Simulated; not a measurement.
# Scatterers in a linear Tl chain

Aim: how strongly do single defects scatter electrons in this chain?

Method: DFT PBE, plane waves, PAW; relaxation of a chain's period, in the first sound run; inputs show where later runs differ.

**1. Set-up**

The cell holds 1 atom: 1 Tl. Cell: a = 7.500 Å, b = 7.500 Å, c = 2.697 Å, α = 90.0°, β = 90.0°, γ = 90.0°. Vacuum lies along a and b. The structure's axis is c.

**2. The relaxed wire**

Band widths follow the bond lengths, so the chain is relaxed first. The atoms and the third cell vector are free; the box across stays fixed as vacuum. Moments are seeded so that a magnetic state can form if it lies lower. A Fermi-Dirac smearing is set since the result may be a metal. The pressure printed is a third of the stress's trace over the whole box, vacuum included; only the stress along the axis is relaxed.

The input, input.yaml:

```yaml
crystal:
  lattice:
    - [7.5, 0.0, 0.0]
    - [0.0, 7.5, 0.0]
    - [0.0, 0.0, 2.697]
  atoms:
    - { symbol: Tl, position: [0.5, 0.5, 0.0], spin: 0.5 }
magnetization:
  spin_polarized: true
kpoints:
  mp_grid: { grid: [1, 1, 30] }
scf:
  occupations: { method: fermi_dirac, width: 0.05 }
hamiltonian:
  xc: pbe
relax:
  cell: { fix: [a, b, alpha, beta, gamma] }
  max_steps: 60
```

Launch:

```bash
$ dft run input.yaml --threads 4 --pin off --max-ram 8192MiB --backend cpu --events-out ev --progress --plain --runs-dir out
```

Numbers of over 12 decimals in the logs are rounded to 6 here.

The log of the run:

```text
Engine: dft, aarch64-unknown-linux-gnu
Pseudopotentials: kind: paw
Pseudopotential: Tl, paw, valence charge 13, recommended cutoff 420 eV (normal), Tl.paw
Functional definition: PBE
  parameter kappa = 0.804
  parameter beta = 0.066725
  exchange = pbe_x(kappa = kappa, mu = beta*pi^2/3)
  correlation = pbe_c(beta = beta)
Crystal: 1 atoms, lattice volume = 151.706 Å³
Basis set: ecut = 420 eV, 3017 PW (Γ), exchange–correlation on 108×108×40 points (8 copies of the dense FFT grid, shifted against one another)
Bands: 11, of which v1, the nominal top of the filled ones, is band 7 counted from 1 (6 counted from 0)
Symmetry: 16 space group operations
Space group: P4/mmm (ITA 123), of the structure as read, at distance tolerance 5.3e-5 Å
Magnetic group: BNS 123.339 (UNI 999), of the structure as read, at distance tolerance 5.3e-5 Å
k-points: 16 of 30
Non-local potential: Tl, projectors of the file, l = 0: 2, l = 1: 2, l = 2: 2, l = 3: 1
PAW form: soft (Blöchl's): semilocal exchange-correlation on the pseudo side does not see the compensation charge
PAW one-centre angular grid: Tl, 590 points (default); XC on 64 Gauss nodes
Initial density: superposition of atomic densities (neutral atoms: chi_scale 0, normalization atom)
Starting moments: Σ|m| = 0.5 μB on 1 of 1 site
Initial wavefunctions: pseudopotential atomic-orbital guess
Functional: x = pbe(κ = 0.804, μ = 0.219515), c = pbe(β = 0.066725)
iter 1 solved again at ethr=9.36e-4 eV; its pass at ethr=3.10e-3 eV (dr2=1.22e-1 eV) is discarded
SCF iter   1: F=—  HF=-11442.931928 eV  |F-HF|=—  |Δ(HF+E_count)|=         —  Δρ=9.94e-3 (↑9.94e-3 ↓8.07e-3)  dr2=1.25e-1  dr2_m=9.51e-2  M=0.102 μB ∫|m|=0.102 μB  β_m=0.30  ethr=9.36e-4  ⟨swp⟩=1.0  Hψ=2858  notcnv=0
preconditioner: auto → none  [insulator: Δε(μ)=0.121 eV  Ē_g=14.130 eV  σ=0.050 eV  W_gap=0.54  n_scr=12 (ndim 8)  ℏωp=10.9 eV  f_vac=0.605  D(μ)=1.58/eV (n_scr^D=8)  ε∞_Penn≈1.6]
SCF iter   2: F=—  HF=-11442.919198 eV  |F-HF|=—  |Δ(HF+E_count)|=   1.27e-2  Δρ=6.78e-3 (↑6.78e-3 ↓5.88e-3)  dr2=4.69e-2  dr2_m=4.85e-2  M=0.083 μB ∫|m|=0.083 μB  β_m=0.30  ethr=9.36e-4  ⟨swp⟩=2.0  Hψ=423  notcnv=0
preconditioner: auto → LDOS  [metal: Δε(μ)=0.107 eV  Ē_g=14.087 eV  σ=0.050 eV  W_gap=0.49  n_scr=12 (ndim 8)  ℏωp=10.9 eV  f_vac=0.618  D(μ)=1.46/eV (n_scr^D=8)]
spin=Collinear: LDOS preconditioning applied to the charge; magnetization (m = ρ↑ − ρ↓) channel mixes plain (no charge-response kernel on spin).
SCF iter   3: F=—  HF=-11442.912279 eV  |F-HF|=—  |Δ(HF+E_count)|=   6.92e-3  Δρ=4.47e-3 (↑3.99e-3 ↓4.47e-3)  dr2=9.67e-4  dr2_m=2.45e-2  M=0.072 μB ∫|m|=0.072 μB  β_m=0.30  ethr=3.61e-4  ⟨swp⟩=2.6  Hψ=708  notcnv=0
SCF iter   4: F=—  HF=-11442.915820 eV  |F-HF|=—  |Δ(HF+E_count)|=   3.54e-3  Δρ=3.00e-3 (↑2.96e-3 ↓3.00e-3)  dr2=1.57e-4  dr2_m=1.23e-2  M=0.065 μB ∫|m|=0.065 μB  β_m=0.30  ethr=7.44e-6  ⟨swp⟩=2.8  Hψ=780  notcnv=0  defer=8
SCF iter   5: F=—  HF=-11442.917696 eV  |F-HF|=—  |Δ(HF+E_count)|=   1.88e-3  Δρ=2.14e-3 (↑2.14e-3 ↓2.09e-3)  dr2=3.00e-5  dr2_m=6.21e-3  M=0.058 μB ∫|m|=0.058 μB  β_m=0.30  ethr=1.21e-6  ⟨swp⟩=2.0  Hψ=425  notcnv=0  defer=8
SCF iter   6: F=—  HF=-11442.918646 eV  |F-HF|=—  |Δ(HF+E_count)|=   9.51e-4  Δρ=1.51e-3 (↑1.51e-3 ↓1.50e-3)  dr2=2.02e-6  dr2_m=3.14e-3  M=0.053 μB ∫|m|=0.053 μB  β_m=0.30  ethr=2.31e-7  ⟨swp⟩=2.3  Hψ=534  notcnv=0  defer=8
SCF iter   7: F=—  HF=-11442.919148 eV  |F-HF|=—  |Δ(HF+E_count)|=   5.02e-4  Δρ=1.07e-3 (↑1.07e-3 ↓1.07e-3)  dr2=6.88e-7  dr2_m=1.59e-3  M=0.048 μB ∫|m|=0.048 μB  β_m=0.30  ethr=1.55e-8  ⟨swp⟩=2.0  Hψ=561  notcnv=0  defer=8
Mixer restart at iter 7: flushing history
spin-set hold released at iteration 7 (site moments contracting): the magnetisation degrees of freedom join the quasi-Newton model from the next iteration; the mixer history was flushed
SCF iter   8: F=—  HF=-11442.919418 eV  |F-HF|=—  |Δ(HF+E_count)|=   2.71e-4  Δρ=7.63e-4 (↑7.63e-4 ↓7.63e-4)  dr2=4.00e-7  dr2_m=8.09e-4  M=0.043 μB ∫|m|=0.044 μB  β_m=0.65  ethr=5.29e-9  ⟨swp⟩=2.0  Hψ=561  notcnv=0  defer=8
SCF iter   9: F=—  HF=-11442.919791 eV  |F-HF|=—  |Δ(HF+E_count)|=   3.73e-4  Δρ=6.55e-5 (↑6.55e-5 ↓6.45e-5)  dr2=2.74e-8  dr2_m=5.88e-6  M=0.026 μB ∫|m|=0.027 μB  β_m=0.82  ethr=3.08e-9  ⟨swp⟩=3.0  Hψ=612  notcnv=0  defer=8
SCF iter  10: F=—  HF=-11442.919827 eV  |F-HF|=—  |Δ(HF+E_count)|=   3.59e-5  Δρ=4.89e-5 (↑4.89e-5 ↓4.89e-5)  dr2=8.54e-9  dr2_m=3.32e-6  M=0.020 μB ∫|m|=0.021 μB  β_m=0.91  ethr=2.11e-10  ⟨swp⟩=5.3  Hψ=1282  notcnv=0
SCF iter  11: F=—  HF=-11442.919880 eV  |F-HF|=—  |Δ(HF+E_count)|=   5.28e-5  Δρ=5.19e-6 (↑5.19e-6 ↓4.77e-6)  dr2=8.42e-8  dr2_m=1.60e-8  M=0.001 μB ∫|m|=0.001 μB  β_m=0.87  ethr=6.57e-11  ⟨swp⟩=6.1  Hψ=1388  notcnv=0
SCF iter  12: F=—  HF=-11442.919880 eV  |F-HF|=—  |Δ(HF+E_count)|=   2.21e-7  Δρ=1.90e-6 (↑1.90e-6 ↓1.77e-6)  dr2=1.39e-8  dr2_m=7.35e-10  M=0.000 μB ∫|m|=0.000 μB  β_m=0.80  ethr=6.57e-11  ⟨swp⟩=4.2  Hψ=1098  notcnv=0
SCF iter  13: F=—  HF=-11442.919880 eV  |F-HF|=—  |Δ(HF+E_count)|=   9.99e-9  Δρ=4.47e-7 (↑4.47e-7 ↓4.01e-7)  dr2=7.26e-10  dr2_m=4.33e-11  M=0.000 μB ∫|m|=0.000 μB  β_m=0.90  ethr=6.57e-11  ⟨swp⟩=3.4  Hψ=915  notcnv=0
SCF iter  14: F=-11442.919880 eV  HF=-11442.919880 eV  |F-HF|=6.18e-11  |Δ(HF+E_count)|=   2.10e-9  Δρ=7.44e-8 (↑7.01e-8 ↓7.44e-8)  dr2=3.12e-11  dr2_m=4.36e-13  M=0.000 μB ∫|m|=0.000 μB  ethr=5.58e-12  ⟨swp⟩=2.7  Hψ=724  notcnv=0
WARN: the starting moments were not kept: the SCF closed with an absolute magnetisation of 7.9e-6 μB, where they sum to 0.5 μB in size (1 site). That is at most 0.1 of that sum. Measured as dr2_m measures the in/out step, that magnetisation stands 3.2e-12 eV from none, at or under the dr2_threshold of 1.0e-7 eV: it is no larger than a step whose dr2_m would equal this threshold. The system may hold no moment; this SC [...]
SCF 1 converged in 14 iterations: F = -11442.919880 eV  dr2 = 3.12e-11
  greatest PAW one-centre occupation: 0.964 electrons in one spin orbital (limit 2), on the Tl atom at site 0 (counted from 0), in its partial waves of l = 2
relax step   1: F+E_penalty+E_count = -11442.91988047 eV  Δ(F+E_penalty+E_count) = +0.000e0 eV  max|allowed force component| = 0.000e0 eV/Å  Δτ_max = 0.0000 Å  P = +1.331 GPa  Ω = 151.706 Å³  fix = [a, b, alpha, beta, gamma]  reactions: a +0.220, b +0.220 GPa  (14 SCF iters, dr2 threshold 1.00e-7 eV, accepted)
Crystal: 1 atoms, lattice volume = 159.145 Å³
Basis set: ecut = 420 eV, 3129 PW (Γ), exchange–correlation on 108×108×40 points (8 copies of the dense FFT grid, shifted against one another)
[...]
iter 8 did not close the SCF: its close was put off for a magnetic moment that had not settled (scf_convergence_deferred on its scf_iter line)
SCF iter   8: F=-11443.101378 eV  HF=-11443.101378 eV  |F-HF|=3.71e-9  |Δ(HF+E_count)|=   3.90e-8  Δρ=7.12e-7 (↑7.12e-7 ↓7.04e-7)  dr2=3.18e-12  dr2_m=7.64e-10  M=-0.005 μB ∫|m|=0.005 μB  β_m=0.81  ethr=1.00e-12  ⟨swp⟩=1.0  Hψ=1267  notcnv=0
iter 9 did not close the SCF: its close was put off for a magnetic moment that had not settled (scf_convergence_deferred on its scf_iter line)
SCF iter   9: F=-11443.101378 eV  HF=-11443.101378 eV  |F-HF|=1.55e-10  |Δ(HF+E_count)|=   1.51e-7  Δρ=1.49e-7 (↑1.49e-7 ↓1.40e-7)  dr2=9.87e-13  dr2_m=3.16e-11  M=-0.001 μB ∫|m|=0.001 μB  β_m=0.92  ethr=1.00e-12  ⟨swp⟩=1.0  Hψ=1534  notcnv=0
SCF iter  10: F=-11443.101378 eV  HF=-11443.101378 eV  |F-HF|=5.46e-12  |Δ(HF+E_count)|=   6.47e-9  Δρ=5.75e-9 (↑5.75e-9 ↓4.77e-9)  dr2=4.18e-14  dr2_m=3.67e-14  M=-0.000 μB ∫|m|=0.000 μB  ethr=1.00e-12  ⟨swp⟩=1.0  Hψ=1309  notcnv=0
the starting moments were not kept: the SCF closed with an absolute magnetisation of 1.2e-5 μB, where they sum to 0.5 μB in size (1 site). That is at most 0.1 of that sum. Measured as dr2_m measures the in/out step, that magnetisation stands 7.2e-12 eV from none, at or under the dr2_threshold of 1.0e-7 eV: it is no larger than a step whose dr2_m would equal this threshold.
SCF 3 converged in 10 iterations: F = -11443.101378 eV  dr2 = 4.18e-14
relax step   3: F+E_penalty+E_count = -11443.10137833 eV  Δ(F+E_penalty+E_count) = -6.404e-2 eV  max|allowed force component| = 0.000e0 eV/Å  Δτ_max = 0.0000 Å  P = +0.328 GPa  Ω = 166.540 Å³  energy of the carried Pulay correction = -9.188e-4 eV  fix = [a, b, alpha, beta, gamma]  reactions: a +0.183, b +0.183 GPa  (10 SCF iters, dr2 threshold 1.00e-7 eV, accepted)
[...]
relax step   4: F+E_penalty+E_count = -11443.10792073 eV  Δ(F+E_penalty+E_count) = -6.542e-3 eV  max|allowed force component| = 0.000e0 eV/Å  Δτ_max = 0.0000 Å  P = +0.155 GPa  Ω = 169.654 Å³  energy of the carried Pulay correction = -1.098e-3 eV  fix = [a, b, alpha, beta, gamma]  reactions: a +0.182, b +0.182 GPa  (10 SCF iters, dr2 threshold 1.00e-7 eV, accepted)
[...]
relax step   5: F+E_penalty+E_count = -11443.10812207 eV  Δ(F+E_penalty+E_count) = -2.013e-4 eV  max|allowed force component| = 0.000e0 eV/Å  Δτ_max = 0.0000 Å  P = +0.129 GPa  Ω = 170.263 Å³  energy of the carried Pulay correction = -1.133e-3 eV  fix = [a, b, alpha, beta, gamma]  reactions: a +0.181, b +0.181 GPa  (9 SCF iters, dr2 threshold 2.57e-8 eV, accepted)
Basis set: ecut = 420 eV, 3339 PW (Γ), exchange–correlation on 108×108×48 points (8 copies of the dense FFT grid, shifted against one another)
Initial wavefunctions: pseudopotential atomic-orbital guess (no wavefunctions were taken with the density)
iter 1 solved again at ethr=9.86e-8 eV; its pass at ethr=3.10e-3 eV (dr2=1.28e-5 eV) is discarded
SCF iter   1: F=—  HF=-11443.109065 eV  |F-HF|=—  |Δ(HF+E_count)|=         —  Δρ=2.59e-5 (↑2.59e-5 ↓2.59e-5)  dr2=4.70e-7  dr2_m=8.40e-13  M=-0.000 μB ∫|m|=0.000 μB  β_m=0.30  ethr=9.86e-8  ⟨swp⟩=3.4  Hψ=3224  notcnv=0
preconditioner: auto → none  [insulator: Δε(μ)=0.112 eV  Ē_g=13.364 eV  σ=0.050 eV  W_gap=0.51  n_scr=12 (ndim 8)  ℏωp=10.3 eV  f_vac=0.636  D(μ)=2.60/eV (n_scr^D=8)  ε∞_Penn≈1.6]
SCF iter   2: F=—  HF=-11443.109068 eV  |F-HF|=—  |Δ(HF+E_count)|=   2.70e-6  Δρ=1.81e-5 (↑1.81e-5 ↓1.81e-5)  dr2=2.17e-7  dr2_m=8.42e-13  M=-0.000 μB ∫|m|=0.000 μB  β_m=0.59  ethr=3.62e-9  ⟨swp⟩=2.0  Hψ=414  notcnv=0
SCF iter   3: F=—  HF=-11443.109077 eV  |F-HF|=—  |Δ(HF+E_count)|=   8.55e-6  Δρ=1.92e-6 (↑1.92e-6 ↓1.92e-6)  dr2=6.20e-9  dr2_m=9.69e-13  M=-0.000 μB ∫|m|=0.000 μB  β_m=0.56  ethr=1.67e-9  ⟨swp⟩=2.0  Hψ=576  notcnv=0
SCF iter   4: F=—  HF=-11443.109077 eV  |F-HF|=—  |Δ(HF+E_count)|=   9.02e-8  Δρ=3.42e-7 (↑3.42e-7 ↓3.35e-7)  dr2=3.19e-10  dr2_m=1.02e-12  M=-0.000 μB ∫|m|=0.000 μB  β_m=0.78  ethr=4.77e-11  ⟨swp⟩=2.0  Hψ=576  notcnv=0
SCF iter   5: F=—  HF=-11443.109086 eV  |F-HF|=—  |Δ(HF+E_count)|=   9.75e-6  Δρ=8.09e-8 (↑6.03e-8 ↓8.09e-8)  dr2=1.39e-10  dr2_m=1.12e-12  M=-0.000 μB ∫|m|=0.000 μB  β_m=0.59  ethr=2.46e-12  ⟨swp⟩=3.2  Hψ=652  notcnv=0
SCF iter   6: F=—  HF=-11443.109086 eV  |F-HF|=—  |Δ(HF+E_count)|=   1.07e-9  Δρ=5.59e-8 (↑3.87e-8 ↓5.59e-8)  dr2=4.39e-11  dr2_m=1.14e-12  M=-0.000 μB ∫|m|=0.000 μB  β_m=0.80  ethr=1.07e-12  ⟨swp⟩=1.6  Hψ=385  notcnv=0
SCF iter   7: F=-11443.109086 eV  HF=-11443.109086 eV  |F-HF|=5.46e-12  |Δ(HF+E_count)|=  7.88e-10  Δρ=2.99e-8 (↑2.99e-8 ↓2.85e-8)  dr2=1.97e-13  dr2_m=1.30e-12  M=-0.000 μB ∫|m|=0.000 μB  ethr=1.00e-12  ⟨swp⟩=4.0  Hψ=1482  notcnv=0
the starting moments were not kept: the SCF closed with an absolute magnetisation of 1.1e-4 μB, where they sum to 0.5 μB in size (1 site). That is at most 0.1 of that sum.
SCF 6 converged in 7 iterations: F = -11443.109086 eV  dr2 = 1.97e-13
relax step   6: F+E_penalty+E_count = -11443.10908641 eV  Δ(F+E_penalty+E_count) = -9.643e-4 eV  max|allowed force component| = 0.000e0 eV/Å  Δτ_max = 0.0000 Å  P = +0.133 GPa  Ω = 170.263 Å³  fix = [a, b, alpha, beta, gamma]  reactions: a +0.179, b +0.179 GPa  stress off target by 3.99e-2 GPa on what of the cell is left free  SCF on the basis re-selected at this cell (its energy is not comparable with the rows above)  (7 SCF iters)
basis re-selected at this cell: Δ(F+E_penalty+E_count) = -9.643e-4 eV, ΔP = +0.004 GPa vs the last step (what re-selecting the basis moved, of the pressure what is left beyond the Pulay correction that the steps carried, after the strain that the cell walked since its last selection, with what the two solves' SCF thresholds leave and, on support functions, any second-order correction that the steps lacked; it is no measure of the basis error at this ecutwfc). The dense FFT grid was sized anew with the basis: this SCF ran on 54×54×24 points, the steps before it on 54×54×20, so part of this shift can come from that change (see relax.cell in the input reference). [rest of the remark cut]
SCF converged after 7 iterations
Magnetization: -0.0001 μB (6.4999 up, 6.5001 down)
Absolute magnetization: 0.0001 μB (∫|ρ↑−ρ↓|, with the PAW one-centre terms)
Spin contamination: 0.0000 ħ² per cell (⟨S²⟩ above its minimum at these occupations)
Per-site moments (μB) at R_I (Å): [(-2.587931133099426e-5, 1.248597)]
Free energy (F): -11443.109086 eV
Harris-Foulkes:  -11443.109086 eV  (|F-HF|=5.46e-12)
Internal energy: -11443.087531 eV  (E = F + TS)
E sigma→0 (E₀):  -11443.098309 eV
Entropy (-TS):   -0.021555 eV (-21.555 meV/atom)
Fermi energy:    -0.719831 eV
--- Per-component energies (eV) ---
  E_band       = -142.399859
  E_kinetic    = 332.446444
  E_local      = -2184.597160  (includes V_loc(G=0)·N_el)
  E_nonlocal   = 317.122705
  E_hartree    = 902.434420
  E_xc         = -229.649280
  E_vxc        = -140.487076  (∫ρ·V_xc dr)
  E_paw        = -10163.503138  (= ΣΔE_a)
  E_vpaw       = -271.753665  (= ΣTr[D̂ρ^β])
  E_aug_tail   = 0.000033  (compensation charges beyond the density's cutoff)
  E_ewald      = -417.341556
  E_smearing   = -0.021555  (= −TS)
  E_closure    = -0.000000  (closes the sum)
  Σ components = -11443.109086   (vs F -11443.109086, Δ=0.00e0)
--- Forces (eV/Å), atoms counted from 1 ---
  atom   1  Tl    -0.00000000    -0.00000000     0.00000000
  max |Σ_I F_I| component: 6.31e-30 eV/Å
--- Stress (GPa, compression-positive) ---
        0.179318      -0.000000      -0.000000
       -0.000000       0.179318       0.000000
       -0.000000       0.000000       0.039861
  P = ⅓ Tr σ = 0.1328 GPa (1.328 kbar)
--- Relaxed structure (5 steps of the walk, 5 accepted, 1 SCFs on fresh bases) ---
  F+E_penalty+E_count = -11443.10908641 eV   max|allowed force component| = 0.000e0 eV/Å   (the final SCF, on the basis selected at the relaxed cell)
  cell:  # Å, volume = 170.2632 Å³
    - [7.5, 0, 0]
    - [0, 7.5, 0]
    - [0, 0, 3.026901]
  atoms:
    - { symbol: Tl, position: [0.5, 0.5, 0.0] }
```

It took 8.1 s on 4 threads of Arm Neoverse V2, shared host; peak memory 0.41 GiB; 29 s of CPU time.

Relaxation path:

| step | energy less that of the first step (eV) | largest force component (eV/Å) | pressure (GPa) | volume (Å³) |
| --- | --- | --- | --- | --- |
| 1 | 0.0000 | 0.0000 | 1.33 | 151.71 |
| 2 | -0.1175 | 0.0000 | 0.83 | 159.14 |
| 3 | -0.1815 | 0.0000 | 0.33 | 166.54 |
| 4 | -0.1880 | 0.0000 | 0.15 | 169.65 |
| 5 | -0.1882 | 0.0000 | 0.13 | 170.26 |
| 6* | -0.1892 | 0.0000 | 0.13 | 170.26 |

Relaxation steps marked * repeat the geometry before them on a plane-wave basis chosen anew for their cell, so energy and pressure can jump there.

```
cell as run  before  after   change
      c (Å)   2.697  3.027  +12.2 %
```

The relaxed structure:

```cif
data_structure
_symmetry_space_group_name_H-M 'P 1'
_symmetry_Int_Tables_number 1
_cell_length_a 7.5000
_cell_length_b 7.5000
_cell_length_c 3.0269
_cell_angle_alpha 90.000
_cell_angle_beta 90.000
_cell_angle_gamma 90.000
_cell_volume 170.26
loop_
_atom_site_label
_atom_site_type_symbol
_atom_site_fract_x
_atom_site_fract_y
_atom_site_fract_z
_atom_site_occupancy
Tl1 Tl 0.50000 0.50000 0.00000 1
```

This step gave:

* energy at zero smearing: -11443.0983 eV
* cell length along the wire: 3.027 Å

The cell's length comes to 3.027 Å with no moment. That is +12 % against the start, more than a small adjustment.

The cell grew by 12.2 % in its periodic edges.

(Continued in part 2 of 5.)

[Logs are printed without paths, hosts, clocks, repeated set-up lines and the standing remarks that a program may print on its own settings, such as how far it seeks lower states.]

[Hosts, paths, dates, database ids (printed as entryN), source tags and the programs' standing remarks are cut or masked in the printed files.]
